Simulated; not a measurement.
# Electron–phonon scattering in Mg-Al-Al-Al-Mg stack of (111) layers, part 2 of 2

Wanted: the electron–phonon coupling λ, α²F(ω) and the phonon-limited resistivity of Mg-Al-Al-Al-Mg stack of (111) layers, on meshes from cheap to dear.

DFT PBEsol, scalar-relativistic, plane waves, PAW; PAW set soft_1.

So far, coupling constant λ: step 5 (coupling and resistivity: q 2×2×1, k 6×6×1, scattering …) 0.926; step 6 (k-mesh 9×9×1, q mesh 3×3×1, other occupations) 0.485; step 7 (k-mesh 9×9×1, scattering mesh 24×24×1, q mesh 3×3×1) 0.485; step 8 (k-mesh 12×12×1, scattering mesh 18×18×1, q mesh 3×3×1) 0.377. Also log mean phonon energy ħω_log (meV): step 5 16.0; step 6 17.1; step 7 17.0; step 8 18.4.

In doubt: the program doubts the meshes or the phonons of the coupling sums (step 5), which bears on λ, Tc and transport values.

### 9. The ladder

Times are for 4 threads of Arm Neoverse V1, shared host. The runs compared:

```
no.                                     run  sheet resistance 300K (Ω/square, mean in the plane)  coupling constant λ  log mean phonon energy ħω_log (meV)     time  memory (GiB)
  1    q 2×2×1, k 6×6×1, scattering 12×12×1                                                73.49               0.9264                                16.02     94 s           2.8
  2    q 3×3×1, k 9×9×1, scattering 12×12×1                                                67.54               0.4853                                 17.1  5.1 min           3.9
  3    q 3×3×1, k 9×9×1, scattering 24×24×1                                                   62               0.4854                                17.02  5.3 min           3.9
  4  q 3×3×1, k 12×12×1, scattering 18×18×1                                                63.82               0.3767                                18.45  7.1 min           3.9
```

The runs together, line α²F. Eliashberg function α²F, α²F against phonon energy; read off at these points:

```
phonon energy (meV)  q 2×2×1, k 6×6×1, scattering 12×12×1  q 3×3×1, k 9×9×1, scattering 12×12×1  q 3×3×1, k 9×9×1, scattering 24×24×1  q 3×3×1, k 12×12×1, scattering 18×18×1
               2.50                                0.0114                               0.00370                               0.00741                                 0.00463
               5.00                                0.0170                                0.0270                                0.0272                                  0.0163
               7.50                                0.0658                                0.0493                                0.0334                                  0.0231
              10.00                                0.0427                                0.0643                                0.0560                                  0.0342
              12.50                                 0.217                                 0.126                                 0.116                                  0.0883
              13.65                                 0.415                                 0.201                                 0.241                                   0.122
              15.00                                 0.155                                 0.106                                0.0994                                  0.0613
              16.34                                  3.53                                0.0964                                0.0955                                  0.0811
              17.50                                 0.191                                 0.111                                 0.114                                   0.112
              20.00                                0.0874                                 0.141                                 0.155                                   0.110
              21.74                                 0.421                                 0.208                                 0.227                                   0.169
              22.50                                 0.275                                 0.159                                 0.151                                   0.233
              25.00                                 0.168                                 0.171                                 0.155                                  0.0965
              26.79                                 0.802                                 0.184                                 0.150                                   0.247
              27.50                                 0.180                                 0.319                                 0.296                                   0.174
              27.80                                 0.123                                 0.325                                 0.321                                   0.226
              28.14                                 0.180                                 0.189                                 0.242                                   0.298
              30.00                                 0.104                                 0.168                                 0.156                                   0.173
              32.50                                0.0955                                 0.335                                 0.362                                  0.0577
              33.87                                  1.23                                0.0698                                0.0699                                   0.421
              35.00                                 0.480                                 0.181                                 0.191                                   0.180
              37.50                                 0.297                                 0.154                                 0.146                                   0.178
              40.00                                0.0115                                     -                                     -                                  0.0481
              42.50                                0.0138                                     -                                     -                                       -
```

### 10. Summary of results

| Quantity | Value |
| --- | --- |
| run | PBEsol, q 3×3×1, k 12×12×1, scattering 18×18×1 |
| coupling constant λ | 0.377 |
| log mean phonon energy ħω_log | 18.4 meV |
| states at the Fermi level | 0.860 states/eV/spin/cell |
| sheet resistance at 300 K | 63.8 Ω per square |
| change between its two finest scattering meshes | λ 4 %, resistivity at 300 K 8 % |
| time of that run | 7.1 min |

On the last rung that gave a resistivity at the base settings (q 3×3×1, k 12×12×1, scattering 18×18×1), Mg-Al-Al-Al-Mg stack of (111) layers has λ = 0.38 and a phonon-limited sheet resistance of 63.8 Ω per square at 300 K. Across the runs of step 9 the sheet resistance 300K runs from 62 Ω/square, mean in the plane (q 3×3×1, k 9×9×1, scattering 24×24×1) to 73.5 Ω/square, mean in the plane (q 2×2×1, k 6×6×1, scattering 12×12×1), while the wall time spans a factor of 4.5. The coupling is moderate (λ = 0.38), so phonons raise the electrons' mass at the Fermi surface by about 38 %. Values of ρ(T) under 50 K rest on the softest modes, mostly interpolated ones, and are the least sure of the table. The high-temperature form ρ = 2π k_B T λ_tr/(ħ ε₀ ω_p²) gives 27.5 μΩ cm along x at 300 K, against 27.1 from the Boltzmann equation. By their share in the modes' patterns, Al atoms take 65 % of λ. The three lowest branches give 29 % of λ. By the run's own test, which takes the component that moves most, the resistivity at 300 K moves by 8 % between its two finest scattering meshes, so it is not converged. In the run quoted no mode is imaginary at the wavevectors of the 3×3×1 mesh; wavevectors off that mesh are interpolated. Only scattering by harmonic phonons counts; impurities, grain boundaries and thermal expansion are left out. The resistivity belongs to the whole cell, vacuum included; the sheet resistance is the quantity that does not depend on the vacuum. The PAW files were made for PBE; under other functionals the run regenerates their frozen core. The c of the given cell is the typed one; the program laid its own vacuum and ran the layer in a cell 42.5 Å high. The structure was built by hand as an ordered model, and its stability against other phases was not tested.

[Logs are printed without paths, hosts, clocks, repeated set-up lines and the standing remarks that a program may print on its own settings, such as how far it seeks lower states.]

[Hosts, paths, dates, database ids (printed as entryN), source tags and the programs' standing remarks are cut or masked in the printed files.]
